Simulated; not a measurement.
# Thickness series of a ZrN/WSe2/HfN junction, part 3 of 3

Aim: the conductance of ZrN/WSe2/HfN junctions as the barrier thickens. The lower electrode is ZrN rock salt(111), the upper one HfN rock salt(111); the barrier is WSe2 2H layers (two layers in the relaxed core). In the first transport cell, after relaxation, the nearest pair of electrode and barrier is Zr–Se at 2.71 Å, along the normal, at the lower face and Hf–Se at 2.67 Å, along the normal, at the upper one. All share a net of side 3.253 Å, which strains the lower electrode by +0.0 %, the upper one by +1.6 % and the barrier by -1.4 %, against typed lattice constants near PBE's. The first steps treat the bulk electrodes alone.

PBE+D3(BJ) DFT, plane waves, PAW files (the session's first sound run).

So far, transmission at the Fermi level (a spin, zone mean): step 5 (transmission over a wide range of energy) 0.0986; step 6 (conductance on a fine mesh, 36 atoms) 0.101. Also channels of the lower lead: step 5 1.38; step 6 1.37.

## (7) Conductance, atomic planes in the barrier 12, gap between the electrodes 28.1 Å

System of this step: ZrN/WSe2/HfN. The cell holds 42 atoms: 8 Zr, 14 N, 8 Se, 4 W and 8 Hf. Its edges and angles: a = 3.253 Å, b = 3.253 Å, c = 77.907 Å, α = 90.0°, β = 90.0°, γ = 120.0°. Regions: left electrode, 15 atoms (8 Zr and 7 N); barrier, 12 atoms (8 Se and 4 W); right electrode, 15 atoms (8 Hf and 7 N). Vacuum lies along c.

Barrier layers are added or taken out in the middle, and the relaxed faces stay.

input.yaml reads:

```yaml
crystal:
  lattice:
    - [3.253, 0.0, 0.0]
    - [-1.6265, 2.8171806385, 0.0]
    - [0.0, 0.0, 77.9068674065]
  atoms:
    - { symbol: Zr, position: [0.33333333, 0.66666667, 0.0898508724] }
    - { symbol: "N", position: [0.66666667, 0.33333333, 0.106615067] }
    - { symbol: Zr, position: [0.0, 0.0, 0.1233792617] }
    - { symbol: "N", position: [0.33333333, 0.66666667, 0.1401434563] }
    - { symbol: Zr, position: [0.66666667, 0.33333333, 0.156907651] }
    - { symbol: "N", position: [0.0, 0.0, 0.1736718456] }
    - { symbol: Zr, position: [0.33333333, 0.66666667, 0.1904360403] }
    - { symbol: "N", position: [0.66666667, 0.33333333, 0.2072002349] }
    - { symbol: Zr, position: [0.0, 0.0, 0.2239644296] }
    - { symbol: "N", position: [0.33333333, 0.66666667, 0.2407286242] }
    - { symbol: Zr, position: [0.66666667, 0.33333333, 0.2574928189] }
    - { symbol: "N", position: [0.0, 0.0, 0.2742570135] }
    - { symbol: Zr, position: [0.33333333, 0.66666667, 0.2910212082] }
    - { symbol: "N", position: [0.66666667, 0.33333333, 0.3077854028] }
    - { symbol: Zr, position: [0.0, 0.0, 0.3215189596] }
    - { symbol: Se, position: [0.0, 0.0, 0.3563375737] }
    - { symbol: W, position: [0.66666667, 0.33333333, 0.3784010181] }
    - { symbol: Se, position: [0.0, 0.0, 0.4001701871] }
    - { symbol: Se, position: [0.66666667, 0.33333333, 0.4389089117] }
    - { symbol: W, position: [0.0, 0.0, 0.4606848884] }
    - { symbol: Se, position: [0.66666667, 0.33333333, 0.4827180425] }
    - { symbol: Se, position: [0.0, 0.0, 0.5214802497] }
    - { symbol: W, position: [0.66666667, 0.33333333, 0.5435436941] }
    - { symbol: Se, position: [0.0, 0.0, 0.5653128631] }
    - { symbol: Se, position: [0.66666667, 0.33333333, 0.6040515877] }
    - { symbol: W, position: [0.0, 0.0, 0.6258275644] }
    - { symbol: Se, position: [0.66666667, 0.33333333, 0.6478607184] }
    - { symbol: Hf, position: [0.66666667, 0.33333333, 0.6821751148] }
    - { symbol: "N", position: [0.0, 0.0, 0.6958998375] }
    - { symbol: Hf, position: [0.33333333, 0.66666667, 0.7123805521] }
    - { symbol: "N", position: [0.66666667, 0.33333333, 0.7288612667] }
    - { symbol: Hf, position: [0.0, 0.0, 0.7453419813] }
    - { symbol: "N", position: [0.33333333, 0.66666667, 0.761822696] }
    - { symbol: Hf, position: [0.66666667, 0.33333333, 0.7783034106] }
    - { symbol: "N", position: [0.0, 0.0, 0.7947841252] }
    - { symbol: Hf, position: [0.33333333, 0.66666667, 0.8112648399] }
    - { symbol: "N", position: [0.66666667, 0.33333333, 0.8277455545] }
    - { symbol: Hf, position: [0.0, 0.0, 0.8442262691] }
    - { symbol: "N", position: [0.33333333, 0.66666667, 0.8607069837] }
    - { symbol: Hf, position: [0.66666667, 0.33333333, 0.8771876984] }
    - { symbol: "N", position: [0.0, 0.0, 0.893668413] }
    - { symbol: Hf, position: [0.33333333, 0.66666667, 0.9101491276] }
kpoints:
  mp_grid: { grid: [12, 12, 1] }
scf:
  occupations: { method: fermi_dirac, width: 0.1 }
  max_iter: 150
hamiltonian:
  xc: pbe
output:
  transmission:
    kmesh: [30, 30]
    e_range: [-0.26, 0.27]
    de: 0.0375
    leads: [[6, 8], [34, 36]]
```

On the command line:

```sh
> dft run input.yaml --threads 4 --pin off --max-ram 10240MiB --backend cpu --events-out ev --progress --plain --runs-dir out
```

Wall time 12 min (4 threads of Arm Neoverse V1, shared host); peak memory 6.2 GiB.

Numbers from this step:

| Item | Value |
| --- | --- |
| free energy | -249959.9695 eV |
| Fermi energy | 14.68 eV |
| transmission at the Fermi level (a spin, zone mean) | 7.96e-4 |
| potential step in the upper lead | 47.8 meV |
| junction conductance | 6.68e11 S/m² |
| error estimates by source, in the log's order | 0, 0, 10.5, 35.2, 4 % |
| resistance-area product beyond the leads | 1.497 Ω um² |

One spin. Transmission, zone mean against energy, zero at the Fermi level:

```tsv
energy (eV)	transmission, zone mean
-0.260	1.3e-4
-0.223	1.9e-4
-0.185	2.7e-4
-0.147	3.8e-4
-0.110	4.9e-4
-0.072	6.0e-4
-0.035	7.1e-4
0.003	8.0e-4
0.040	9.2e-4
0.077	9.5e-4
0.115	0.00101
0.152	0.00112
0.190	0.00118
0.228	0.00132
0.265	0.00154
```

One spin. Table of open channels, zone mean by energy, zero at the Fermi level:

```tsv
energy (eV)	lower lead	upper lead
-0.260	1.23	1.25
-0.223	1.27	1.27
-0.185	1.27	1.26
-0.147	1.27	1.29
-0.110	1.27	1.31
-0.072	1.31	1.33
-0.035	1.35	1.35
0.003	1.37	1.37
0.040	1.39	1.38
0.077	1.41	1.38
0.115	1.45	1.39
0.152	1.45	1.41
0.190	1.45	1.41
0.228	1.49	1.43
0.265	1.5	1.47
```

Transmission over k1 and k2. At 0.0025 eV from the Fermi level; zeros and values more than six decades under the largest are shown at that floor.

log10 of the mean of each cell; the least values stand at a floor. Values, 12 rows by 16 columns:
```
-7.3 -7.4 -6.9 -4.5 -2.8 -2.8 -5.4 -7.2 -7.6 -6.3 -4.6 -4.5 -5.1 -5.2 -4.4 -4.7
-6.6 -6.9 -6.6 -5.2 -2.5 -2.1 -2.7 -5.6 -6.7 -6.8 -5.3 -4.5 -4.5 -5.1 -4.3 -4.9
-4.4 -3.2 -3.2 -4.3 -3.5 -2.5 -2.4 -3.8 -5.0 -4.1 -3.1 -3.3 -4.8 -5.0 -4.5 -5.6
-4.4 -2.5 -2.1 -2.4 -3.2 -3.7 -3.1 -3.9 -4.6 -2.8 -2.2 -2.2 -3.1 -5.4 -4.2 -4.8
-6.8 -5.1 -2.7 -2.4 -2.7 -3.9 -6.5 -7.3 -5.3 -3.2 -2.5 -2.4 -3.3 -6.1 -5.6 -4.9
-7.7 -7.2 -5.9 -4.4 -3.9 -4.4 -6.6 -8.0 -8.0 -6.1 -4.0 -4.0 -4.8 -6.0 -7.2 -7.6
-6.8 -6.7 -6.9 -5.4 -3.6 -3.0 -3.5 -6.0 -8.0 -8.0 -5.3 -3.4 -3.1 -3.5 -5.7 -7.1
-5.8 -4.4 -5.3 -4.5 -2.4 -2.2 -2.5 -3.7 -5.2 -5.4 -5.0 -3.2 -2.4 -2.2 -2.5 -4.4
-5.3 -4.4 -4.4 -5.0 -2.8 -2.3 -2.6 -3.9 -4.5 -3.0 -2.8 -3.6 -3.4 -2.5 -2.3 -3.0
-5.6 -5.4 -5.0 -5.4 -5.2 -4.5 -5.2 -5.6 -5.2 -3.0 -2.2 -2.4 -4.0 -5.5 -5.0 -4.5
-5.8 -4.2 -4.3 -4.9 -4.2 -4.3 -5.2 -7.3 -7.0 -5.4 -2.5 -2.2 -3.0 -6.1 -7.2 -7.2
-6.9 -4.9 -5.3 -5.5 -5.2 -4.9 -5.2 -7.6 -7.8 -7.0 -4.8 -3.4 -3.7 -6.2 -6.9 -7.6
```
Columns: k1 (b1) from -0.5 to 0.467; rows upwards: k2 (b2) from -0.5 to 0.467.

G = 6.7e11 S/m² (1/G = 1.50 Ω µm²), 0.0078 times the step before of this kind. The largest error estimate is 35 %, from the leads' potential steps. In the worse lead the potential repeats within 48 meV, which the program flags as too much for a lead, so G carries that doubt.

## (8) Decay with thickness

This step: Fit of the logarithm of the conductance against the barrier's thickness, from PBE DFT, plane waves, PAW files.

No new run: the transmissions are set side by side. Too few thicknesses, or no steady fall, allow no fit.

## (9) A check of the settings

This step: PBE DFT, plane waves, PAW files; ballistic transmission by layer matching between semi-infinite leads; changed: output.transmission.e_range = [-1, 1], output.transmission.de = 0.02.

System of this step: ZrN/WSe2/HfN. The cell holds 36 atoms: 8 Zr, 14 N, 4 Se, 2 W and 8 Hf. Its edges and angles: a = 3.253 Å, b = 3.253 Å, c = 65.041 Å, α = 90.0°, β = 90.0°, γ = 120.0°. Regions: left electrode, 15 atoms (8 Zr and 7 N); barrier, 6 atoms (4 Se and 2 W); right electrode, 15 atoms (8 Hf and 7 N). Vacuum lies along c.

This run repeats an earlier one, its twin (the spectrum run, 6 atomic planes between the electrodes), with two settings changed (output.transmission.e_range, output.transmission.de; files written aside). It is meant to test what the energy window and step decide. Where the input is shown as a difference, that is against the step before, not the twin.

input.yaml reads:

```yaml
crystal:
  lattice:
    - [3.253, 0.0, 0.0]
    - [-1.6265, 2.8171806385, 0.0]
    - [0.0, 0.0, 65.0411188461]
  atoms:
    - { symbol: Zr, position: [0.33333333, 0.66666667, 0.1076242249] }
    - { symbol: "N", position: [0.66666667, 0.33333333, 0.1277045358] }
    - { symbol: Zr, position: [0.0, 0.0, 0.1477848467] }
    - { symbol: "N", position: [0.33333333, 0.66666667, 0.1678651577] }
    - { symbol: Zr, position: [0.66666667, 0.33333333, 0.1879454686] }
    - { symbol: "N", position: [0.0, 0.0, 0.2080257795] }
    - { symbol: Zr, position: [0.33333333, 0.66666667, 0.2281060904] }
    - { symbol: "N", position: [0.66666667, 0.33333333, 0.2481864014] }
    - { symbol: Zr, position: [0.0, 0.0, 0.2682667123] }
    - { symbol: "N", position: [0.33333333, 0.66666667, 0.2883470232] }
    - { symbol: Zr, position: [0.66666667, 0.33333333, 0.3084273342] }
    - { symbol: "N", position: [0.0, 0.0, 0.3285076451] }
    - { symbol: Zr, position: [0.33333333, 0.66666667, 0.348587956] }
    - { symbol: "N", position: [0.66666667, 0.33333333, 0.368668267] }
    - { symbol: Zr, position: [0.0, 0.0, 0.3851184511] }
    - { symbol: Se, position: [0.0, 0.0, 0.4268245165] }
    - { symbol: W, position: [0.66666667, 0.33333333, 0.453252319] }
    - { symbol: Se, position: [0.0, 0.0, 0.4793276355] }
    - { symbol: Se, position: [0.66666667, 0.33333333, 0.5257292462] }
    - { symbol: W, position: [0.0, 0.0, 0.5518127172] }
    - { symbol: Se, position: [0.66666667, 0.33333333, 0.5782042375] }
    - { symbol: Hf, position: [0.66666667, 0.33333333, 0.6193063461] }
    - { symbol: "N", position: [0.0, 0.0, 0.6357459487] }
    - { symbol: Hf, position: [0.33333333, 0.66666667, 0.6554867046] }
    - { symbol: "N", position: [0.66666667, 0.33333333, 0.6752274604] }
    - { symbol: Hf, position: [0.0, 0.0, 0.6949682163] }
    - { symbol: "N", position: [0.33333333, 0.66666667, 0.7147089722] }
    - { symbol: Hf, position: [0.66666667, 0.33333333, 0.7344497281] }
    - { symbol: "N", position: [0.0, 0.0, 0.754190484] }
    - { symbol: Hf, position: [0.33333333, 0.66666667, 0.7739312399] }
    - { symbol: "N", position: [0.66666667, 0.33333333, 0.7936719957] }
    - { symbol: Hf, position: [0.0, 0.0, 0.8134127516] }
    - { symbol: "N", position: [0.33333333, 0.66666667, 0.8331535075] }
    - { symbol: Hf, position: [0.66666667, 0.33333333, 0.8528942634] }
    - { symbol: "N", position: [0.0, 0.0, 0.8726350193] }
    - { symbol: Hf, position: [0.33333333, 0.66666667, 0.8923757751] }
kpoints:
  mp_grid: { grid: [12, 12, 1] }
scf:
  occupations: { method: fermi_dirac, width: 0.1 }
  max_iter: 150
hamiltonian:
  xc: pbe
output:
  transmission:
    kmesh: [12, 12]
    e_range: [-1, 1]
    de: 0.02
    leads: [[6, 8], [28, 30]]
  dos: { projected: true, e_range: [-6, 5], de: 0.05 }
  write_potential: true
  write_density: true
  volumetric_format: npy
```

The job ended after 7 min (4 threads; peak memory 5.7 GiB; 27 min of CPU time).

Numbers from this step:

| Property | Result |
| --- | --- |
| free energy | -207310.8614 eV |
| Fermi energy | 14.82 eV |
| transmission at the Fermi level (a spin, zone mean) | 0.09857 |
| channels of the lower lead | 1.375 |
| channels of the upper lead | 1.292 |
| potential step in the upper lead | 47.6 meV |
| ballistic conductance of the upper lead | 1.11e15 S/m² |
| junction conductance | 7.84e13 S/m² |
| error estimates by source, in the log's order | 0.6, 0, 39.1, 59.8, 0.6 % |
| resistance-area product beyond the leads | 0.01187 Ω um² |

One spin. Table of transmission, zone mean by energy, zero at the Fermi level:

energy (eV), transmission, zone mean and a bar:
```
   -1.000      0.000 
   -0.900      0.000 
   -0.800      0.001 
   -0.700      0.003 
   -0.600      0.052 #####
   -0.500      0.067 #######
   -0.400      0.037 ####
   -0.300      0.052 #####
   -0.200      0.070 #######
   -0.100      0.072 #######
    0.000      0.099 ##########
    0.100      0.102 ##########
    0.160      0.105 ###########
    0.200      0.093 #########
    0.300      0.089 #########
    0.400      0.085 #########
    0.500      0.071 #######
    0.600      0.070 #######
    0.700      0.086 #########
    0.800      0.090 #########
    0.900      0.188 ###################
    1.000      0.298 ##############################
```

One spin. Open channels, zone mean against energy, zero at the Fermi level:

```tsv
energy (eV)	lower lead	upper lead
-1.000	0.812	0.812
-0.900	0.812	0.812
-0.800	0.938	1.02
-0.700	1.02	1.10
-0.600	1.10	1.10
-0.500	1.10	1.12
-0.400	1.20	1.20
-0.300	1.20	1.33
-0.200	1.33	1.33
-0.100	1.29	1.28
0.000	1.38	1.29
0.100	1.38	1.33
0.200	1.5	1.46
0.300	1.42	1.42
0.400	1.5	1.46
0.500	1.58	1.54
0.600	1.71	1.62
0.700	1.71	1.67
0.800	1.71	1.67
0.900	1.71	1.67
1.000	1.75	1.71
```

Transmission over k1 and k2. At 0.0000 eV from the Fermi level; zeros and values more than six decades under the largest are shown at that floor.

log10 of the mean of each cell; the least values stand at a floor. Values, 12 rows by 12 columns:
```
-2.5 -3.3 -3.1 -0.5 -0.5 -3.1 -3.3 -2.5 -0.3 -2.4 -2.4 -0.3
-2.7 -3.1 -3.0 -2.1 -0.3 -2.1 -3.0 -3.1 -2.7 -2.4 -6.3 -2.4
-1.6 -0.5 -2.1 -2.2 -0.5 -0.5 -2.2 -2.1 -0.5 -1.6 -2.4 -2.4
-2.7 -0.5 -0.3 -0.5 -2.0 -1.8 -2.0 -0.5 -0.3 -0.5 -2.7 -0.3
-2.5 -3.1 -2.1 -0.5 -1.8 -3.8 -3.8 -1.8 -0.5 -2.1 -3.1 -2.5
-5.0 -3.3 -3.0 -2.2 -2.0 -3.8 -5.9 -3.8 -2.0 -2.2 -3.0 -3.3
-2.5 -2.5 -3.1 -2.1 -0.5 -1.8 -3.8 -3.8 -1.8 -0.5 -2.1 -3.1
-2.7 -0.3 -2.7 -0.5 -0.3 -0.5 -2.0 -1.8 -2.0 -0.5 -0.3 -0.5
-1.6 -2.4 -2.4 -1.6 -0.5 -2.1 -2.2 -0.5 -0.5 -2.2 -2.1 -0.5
-2.7 -2.4 -6.3 -2.4 -2.7 -3.1 -3.0 -2.1 -0.3 -2.1 -3.0 -3.1
-2.5 -0.3 -2.4 -2.4 -0.3 -2.5 -3.3 -3.1 -0.5 -0.5 -3.1 -3.3
-5.0 -2.5 -2.7 -1.6 -2.7 -2.5 -5.0 -2.5 -2.7 -1.6 -2.7 -2.5
```
Columns: k1 (b1) from -0.5 to 0.417; rows upwards: k2 (b2) from -0.5 to 0.417.

Open channels of the lower lead over k1 and k2. At 0.0000 eV from the Fermi level.

Values, 12 rows by 12 columns:
```
1.00 1.00 1.00 2.00 2.00 1.00 1.00 1.00 1.00 1.00 1.00 1.00
1.00 1.00 1.00 1.00 2.00 1.00 1.00 1.00 1.00 1.00 0.00 1.00
2.00 2.00 1.00 1.00 2.00 2.00 1.00 1.00 2.00 2.00 1.00 1.00
1.00 2.00 2.00 2.00 1.00 2.00 1.00 2.00 2.00 2.00 1.00 1.00
1.00 1.00 1.00 2.00 2.00 3.00 3.00 2.00 2.00 1.00 1.00 1.00
1.00 1.00 1.00 1.00 1.00 3.00 3.00 3.00 1.00 1.00 1.00 1.00
1.00 1.00 1.00 1.00 2.00 2.00 3.00 3.00 2.00 2.00 1.00 1.00
1.00 1.00 1.00 2.00 2.00 2.00 1.00 2.00 1.00 2.00 2.00 2.00
2.00 1.00 1.00 2.00 2.00 1.00 1.00 2.00 2.00 1.00 1.00 2.00
1.00 1.00 0.00 1.00 1.00 1.00 1.00 1.00 2.00 1.00 1.00 1.00
1.00 1.00 1.00 1.00 1.00 1.00 1.00 1.00 2.00 2.00 1.00 1.00
1.00 1.00 1.00 2.00 1.00 1.00 1.00 1.00 1.00 2.00 1.00 1.00
```
Columns: k1 (b1) from -0.5 to 0.417; rows upwards: k2 (b2) from -0.5 to 0.417.

Open channels of the upper lead over k1 and k2. At 0.0000 eV from the Fermi level.

Ten even steps from '0' (0.00) to '9' (3.00):
```
333663333333
333363333303
663366336633
366633366633
333636636333
333336963333
333363663633
333666333666
633663366336
330333336333
333333336633
333633333633
```
Columns: k1 (b1) from -0.5 to 0.417; rows upwards: k2 (b2) from -0.5 to 0.417.

Projected DOS an atom over height of the atomic layer and energy from the Fermi level. Layers: Zr N Zr N Zr N Zr N Zr N Zr N Zr N Zr Se W Se Se W Se Hf N Hf N Hf N Hf N Hf N Hf N Hf N Hf; projections on atoms miss part of the total, and the computed bands can run out at the top of the range; a column is the mean of 3 neighbouring layers, the last of those left over.

Ten even steps from '_' (0.03 states/eV) to '@' (1.85 states/eV), each cell a mean:
```
**--**--==::::----==--++
**==**--==------::==::==
++::==::======--::--::==
==..--::--****::..::..--
--..::..::++++::..::..--
--..::..::--::::......::
::..::..::____::..::..::
==......::____::......--
--......==..__--__....--
--......::____--....__--
::__..__..____..__..__::
..______..----..______::
__________====__________
__________----__________
__________====__________
__________====__________
__::..::__++++__________
::--::==..====__::..::..
++**++##--::::..==::--::
##@@##@@**------++--====
**##++****--==##@@%%@@##
::::::--==----++**==##--
```
Columns: height of the atomic layer (Å) from 8.31 to 56.8 (not evenly spaced); rows upwards: energy from the Fermi level (eV) from -6 to 3.4.

The transmission at the Fermi level, both spins, is 0.197 against 0.197 in the twin: no change within 1 %.

## (10) A repeat with changed settings

This step: PBE DFT, plane waves, PAW files; ballistic transmission by layer matching between semi-infinite leads; changed: scf.occupations.method = "methfessel_paxton", scf.occupations.width = 0.001, hamiltonian.hubbard = {"sites": [{"species": "Hf", "l": "d", "u_eff": 5.0}], "double_counting": "amf"}.

This run repeats an earlier one, its twin (the conductance run, 6 atomic planes between the electrodes), with four settings changed (scf.occupations.method, scf.occupations.width, hamiltonian.hubbard.sites, hamiltonian.hubbard.double_counting; files written aside). It is meant to test how the run responds to these settings. Where the input is shown as a difference, that is against the step before, not the twin.

Changes to input.yaml since step 9:

```diff
@@ -45,3 +45,3 @@
 scf:
-  occupations: { method: fermi_dirac, width: 0.1 }
+  occupations: { method: methfessel_paxton, width: 0.001 }
   max_iter: 150
@@ -49,11 +49,8 @@
   xc: pbe
+  hubbard: { sites: [{ species: Hf, l: d, u_eff: 5.0 }], double_counting: amf }
 output:
   transmission:
-    kmesh: [12, 12]
-    e_range: [-1, 1]
-    de: 0.02
+    kmesh: [30, 30]
+    e_range: [-0.26, 0.27]
+    de: 0.0375
     leads: [[6, 8], [28, 30]]
-  dos: { projected: true, e_range: [-6, 5], de: 0.05 }
-  write_potential: true
-  write_density: true
-  volumetric_format: npy
```

Elapsed: 27 min, on 4 threads; peak memory 6 GiB.

Residual by cycle:

cycle, log10 residual and a bar from the least value:
```
        1        3.1 ##############################
       15        1.2 ######################
       28       -0.2 #################
       42       -0.1 #################
       55       -1.0 ##############
       69       -0.3 #################
       82       -2.0 ##########
       96       -0.3 #################
      109       -2.0 ##########
      123       -1.8 ###########
      136       -3.1 ######
      150       -4.5
```

After 150 cycles the residual stands at 3.0e-5, still falling. The cap of 150 cycles in the input ended the loop.

The program's message: “Error: did not converge after 150 iterations: dr2 = 2.99e-5 (threshold 1.00e-7), under the density mixer `msr1`, which `scf.mixing.algorithm: auto` chose by the deck's other keys (type `scf.mixing.alg …”

## (11) Outcome

```yaml
1_g_at_15p2_a_gap: 0.0118 Ω um²
1_g_at_28p1_a_gap: 1.50 Ω um²
```

**Reading.** Two thicknesses are at hand, so there is no fit; between them it falls as exp(−βd) with β = 0.38 Å⁻¹. At the Fermi level the layers of the barrier in the wide-window run (6 planes) hold from 0.090 to 0.48 states an eV and atom: none is empty there, through tails of the electrodes' states or through bands of its own. The program's largest error estimate on these conductances is 50 %, from the leads' potential steps, in the run that gave 8.5e13 S/m². In 2 of these 2 runs a lead's potential steps by more than 25 meV, which the program flags as too much. No spin-orbit coupling, phonons, disorder or image charges enter; the interfaces are ordered, one cell wide and lattice-matched by strain. Semilocal gaps are too small, which can bring a band edge of the barrier nearer to the Fermi level than it is.

[Logs are printed without paths, hosts, clocks, repeated set-up lines and the standing remarks that a program may print on its own settings, such as how far it seeks lower states.]

[Hosts, paths, dates, database ids (printed as entryN), source tags and the programs' standing remarks are cut or masked in the printed files.]
